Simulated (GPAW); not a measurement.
# Calculated records

```json
{"subject": "Screening of a field by Si/Ta(100)", "lattice_ang": [[3.31, 0.0, 0.0], [0.0, 3.31, 0.0], [0.0, 0.0, 23.0626]], "atoms": [["Ta", 0.0, 0.0, 0.3035], ["Ta", 0.5, 0.5, 0.3753], ["Ta", 0.0, 0.0, 0.447], ["Ta", 0.5, 0.5, 0.5202], ["Ta", 0.0, 0.0, 0.5885], ["Si", 0.5, 1.0, 0.6737]], "method": "GPAW, PAW setups; slab in vacuum (and 2 further levels or steps)", "program": "GPAW 26.7.0", "settings_of_one_run": "mode pw, cutoff 400 eV, PBE, k mesh (10, 10), fermi-dirac smearing, smearing width 0.1 eV, nbands 200, dipole on, probe 4.8 Å", "cost": "10 runs, 2.3 h in all on 1 thread of Arm Neoverse V1, shared host (the runs of this entry)", "notes": "The in-plane lattice was kept as typed, which isn’t the functional’s own and leaves some strain; spin-orbit coupling and temperature are left out.", "results": {"work_function_upper_and_lower_face": "4.747 and 3.960 eV", "dipole_along_the_normal": "-0.0477 e Å", "induced_dipole_per_field": "0.747 e Å per V/Å", "out_of_plane_polarisability_per_area_alpha_eps_0_a": "12.3 Å"}}
```

[Logs are printed without paths, hosts, clocks, repeated set-up lines and the standing remarks that a program may print on its own settings, such as how far it seeks lower states.]

[Hosts, paths, dates, database ids (printed as entryN), source tags and the programs' standing remarks are cut or masked in the printed files.]
